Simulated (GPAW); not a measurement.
# 2H-LaBr2 monolayer in an electric field, part 2 of 2

How does 2H-LaBr2 monolayer screen a perpendicular field?

GPAW 26.7.0; GPAW, PAW setups; layer in a repeated cell with vacuum, relaxation of atoms and in-plane cell (the session's first sound run).

So far. Step 5 (Field on): The dipole is now -0.0424 e Å, against 6.0e-4 in the run without a field. Step 8 (In a field): The dipole is now 0.0424 e Å, against 6.0e-4 in the run without a field.

### 9. In a field

Contents of run.py:

```python
import json
import numpy as np
from ase import Atoms
from gpaw import GPAW, PW
from gpaw.external import ConstantElectricField

slab = Atoms(
    ['Br', 'La', 'Br'],
    positions=[
        [-0.00000, 2.39625, 9.00000],
        [0.00000, -0.00000, 10.90262],
        [-0.00000, 2.39625, 12.80525]],
    cell=[[4.15043, -0.0, 0.0], [-2.07522, 3.59438, 0.0], [0.0, 0.0, 21.8052]],
    pbc=[True, True, False])

slab.calc = GPAW(mode=PW(400), xc='PBE', kpts={'size': (9, 9, 1), 'gamma': True},
                 occupations={'name': 'fermi-dirac', 'width': 0.05}, nbands='160%',
                 convergence={'density': 1e-05}, maxiter=200,
                 poissonsolver={'dipolelayer': 'xy'},
                 external=ConstantElectricField(0.2, [0, 0, 1]),
                 symmetry={'tolerance': 1e-3}, txt='slab.txt')
result = {}
energy = slab.get_potential_energy()
fermi = slab.calc.get_fermi_level()
v = slab.calc.get_electrostatic_potential().mean((0, 1)) - fermi
n = slab.calc.get_pseudo_density().mean((0, 1))
L = slab.cell[2, 2]
z = np.arange(len(v)) * L / len(v)
low, high = slab.positions[:, 2].min(), slab.positions[:, 2].max()
below, above = np.interp([low - 6.8, high + 6.8], z, v)
slopes = [np.interp(x, z, np.gradient(v, z)) for x in (low - 6.8, high + 6.8)]
eps = np.array([[slab.calc.get_eigenvalues(k, s) for k in range(len(slab.calc.get_ibz_k_points()))]
                for s in range(slab.calc.get_number_of_spins())]) - fermi
top, bottom = eps[eps < 0].max(), eps[eps > 0].min()
dipole = slab.get_dipole_moment()[2]
print(f'energy {energy:.4f} eV, Fermi level {fermi:.4f} eV, dipole {dipole:.5f} e A')
print(f'potential 6.8 A off the faces, from the Fermi level: lower {below:.4f} eV, upper {above:.4f} eV')
print(f'slope of the potential there: lower {slopes[0]:.5f}, upper {slopes[1]:.5f} eV/A')
print(f'nearest levels on the mesh: {top:.4f} and {bottom:.4f} eV')
print('magnetic moment', round(slab.get_magnetic_moment(), 3))
result.update(energy=energy, fermi=fermi, dipole=dipole, below=below, above=above, slopes=slopes, edges=[top, bottom],
              z=z.tolist(), v=v.tolist(), n=n.tolist(), positions=slab.positions.tolist(),
              forces=slab.get_forces(apply_constraint=False).tolist(), moments=slab.get_magnetic_moments().tolist())
json.dump(result, open('result.json', 'w'))
```

Launch:

```console
$ OMP_NUM_THREADS=1 OPENBLAS_NUM_THREADS=1 python run.py
```

It took 68 s on 1 thread of AMD EPYC 7B13 (Zen 3), shared host; peak memory 0.38 GiB.

Electrostatic potential energy of an electron (without an applied field's), less the Fermi level, planar mean against z:

z (Å), electrostatic potential energy of an electron (without an applied field's), less the Fermi level, planar mean (eV) and a bar from the least value:
```
      0.0        4.0 #############################
      0.5        4.5 ##############################
      1.0        4.5 ##############################
      1.5        4.5 ##############################
      2.0        4.5 ##############################
      2.5        4.5 ##############################
      3.0        4.5 ##############################
      3.5        4.5 ##############################
      4.0        4.5 ##############################
      4.5        4.5 ##############################
      5.0        4.5 ##############################
      5.5        4.5 ##############################
      6.0        4.5 ##############################
      6.5        4.5 ##############################
      7.0        4.4 ##############################
      7.5        4.2 ##############################
      8.0        2.9 ############################
      8.5       -2.7 ######################
      9.0      -10.5 ##############
      9.5       -5.0 ####################
     10.0       -3.9 #####################
     10.5      -14.5 #########
     11.0      -22.9 
     11.5       -9.1 ###############
     12.0       -3.4 #####################
     12.5       -8.4 ################
     13.0       -9.3 ###############
     13.5       -0.5 #########################
     14.0        2.7 ############################
     14.5        3.3 #############################
     15.0        3.4 #############################
     15.5        3.5 #############################
     16.0        3.5 #############################
     16.5        3.5 #############################
     17.0        3.5 #############################
     17.5        3.5 #############################
     18.0        3.5 #############################
     18.5        3.5 #############################
     19.0        3.5 #############################
     19.5        3.5 #############################
     20.0        3.5 #############################
     20.5        3.5 #############################
     21.0        3.5 #############################
     21.5        3.6 #############################
```

The dipole is now 0.0848 e Å, against 6.0e-4 in the run without a field.

### 10. Field on

Changes to run.py since step 9:

```diff
@@ -19,3 +19,3 @@
                  poissonsolver={'dipolelayer': 'xy'},
-                 external=ConstantElectricField(0.2, [0, 0, 1]),
+                 external=ConstantElectricField(0.3, [0, 0, 1]),
                  symmetry={'tolerance': 1e-3}, txt='slab.txt')
```

Wall time 69 s (1 thread); peak memory 0.38 GiB.

Electrostatic potential energy of an electron (without an applied field's), less the Fermi level, planar mean against z:

```csv
z (Å),"electrostatic potential energy of an electron (without an applied field's), less the Fermi level, planar mean (eV)"
0,3.99
1,4.76
2,4.76
3,4.76
4,4.76
5,4.76
6,4.76
7,4.69
8,3.11
9,-10.3
10,-3.85
11,-22.9
12,-3.52
13,-9.50
14,2.42
15,3.19
16,3.22
17,3.22
18,3.22
19,3.22
20,3.22
21,3.22
```

The dipole is now 0.127 e Å, against 6.0e-4 in the run without a field.

### 11. The series

The members are put on one axis.

This step: induced dipole against applied field (GPAW 26.7.0).

The dipole along the normal by field:

```csv
field (V/Å),dipole along the normal (e·Å)
-0.200,-0.0848
-0.100,-0.0424
-0.050,-0.0212
0.000,6.0e-4
0.050,0.0212
0.100,0.0424
0.200,0.0848
0.300,0.127
```

### 12. A changed run

One more run, with changed settings.

This step: GPAW, PAW setups; slab in vacuum (GPAW 26.7.0).

Changes to run.py since step 10:

```diff
@@ -3,4 +3,3 @@
 from ase import Atoms
-from gpaw import GPAW, PW
-from gpaw.external import ConstantElectricField
+from gpaw import GPAW
 
@@ -15,7 +14,6 @@
 
-slab.calc = GPAW(mode=PW(400), xc='PBE', kpts={'size': (9, 9, 1), 'gamma': True},
+slab.calc = GPAW(mode='fd', h=0.4, xc='PBE', kpts={'size': (9, 9, 1), 'gamma': True},
                  occupations={'name': 'fermi-dirac', 'width': 0.05}, nbands='160%',
-                 convergence={'density': 1e-05}, maxiter=200,
+                 convergence={'density': 1e-05}, maxiter=50,
                  poissonsolver={'dipolelayer': 'xy'},
-                 external=ConstantElectricField(0.3, [0, 0, 1]),
                  symmetry={'tolerance': 1e-3}, txt='slab.txt')
```

It took 14 s on 1 thread; peak memory 0.16 GiB.

The run finished. A setting was moved off its sound value on purpose, so it serves as a test and not as the result.

The fault put into the input: a grid far too coarse (mode = "fd" and h = 0.4).

Side by side:

```csv
quantity,this run,sound run,difference
upper work function (eV),4.4795,3.9831,0.496
lower work function (eV),4.4874,3.9911,0.496
```

The two runs differ clearly in the upper work function: 4.48 eV against 3.98 eV.

### 13. Summary of results

```yaml
work_function_upper_and_lower_face: 3.983 and 3.991 eV
dipole_along_the_normal: 6.0e-4 e Å
induced_dipole_per_field: 0.424 e Å per V/Å
out_of_plane_polarisability_per_area_alpha_eps_0_a: 5.15 Å
```

The field induces 0.424 e Å per V/Å, a polarisable thickness α/(ε0 A) of 5.15 Å beside 3.81 Å between the outermost nuclei. A perfect conductor would give the distance between its two image planes; a dielectric of thickness t gives t(1 - 1/ε). The induced dipole is linear in the field over this range. The small printed dipole stands for a step of -7.2 meV from the lower to the upper face, and the probes find -7.9 meV; values this small are near the numerical noise of both. The cell holds an odd number of electrons, so without spin polarisation it must come out metallic and without a moment, whatever its true state. The layer's cell and atoms come from the relaxation; spin-orbit coupling and temperature are left out.

[Logs are printed without paths, hosts, clocks, repeated set-up lines and the standing remarks that a program may print on its own settings, such as how far it seeks lower states.]

[Hosts, paths, dates, database ids (printed as entryN), source tags and the programs' standing remarks are cut or masked in the printed files.]
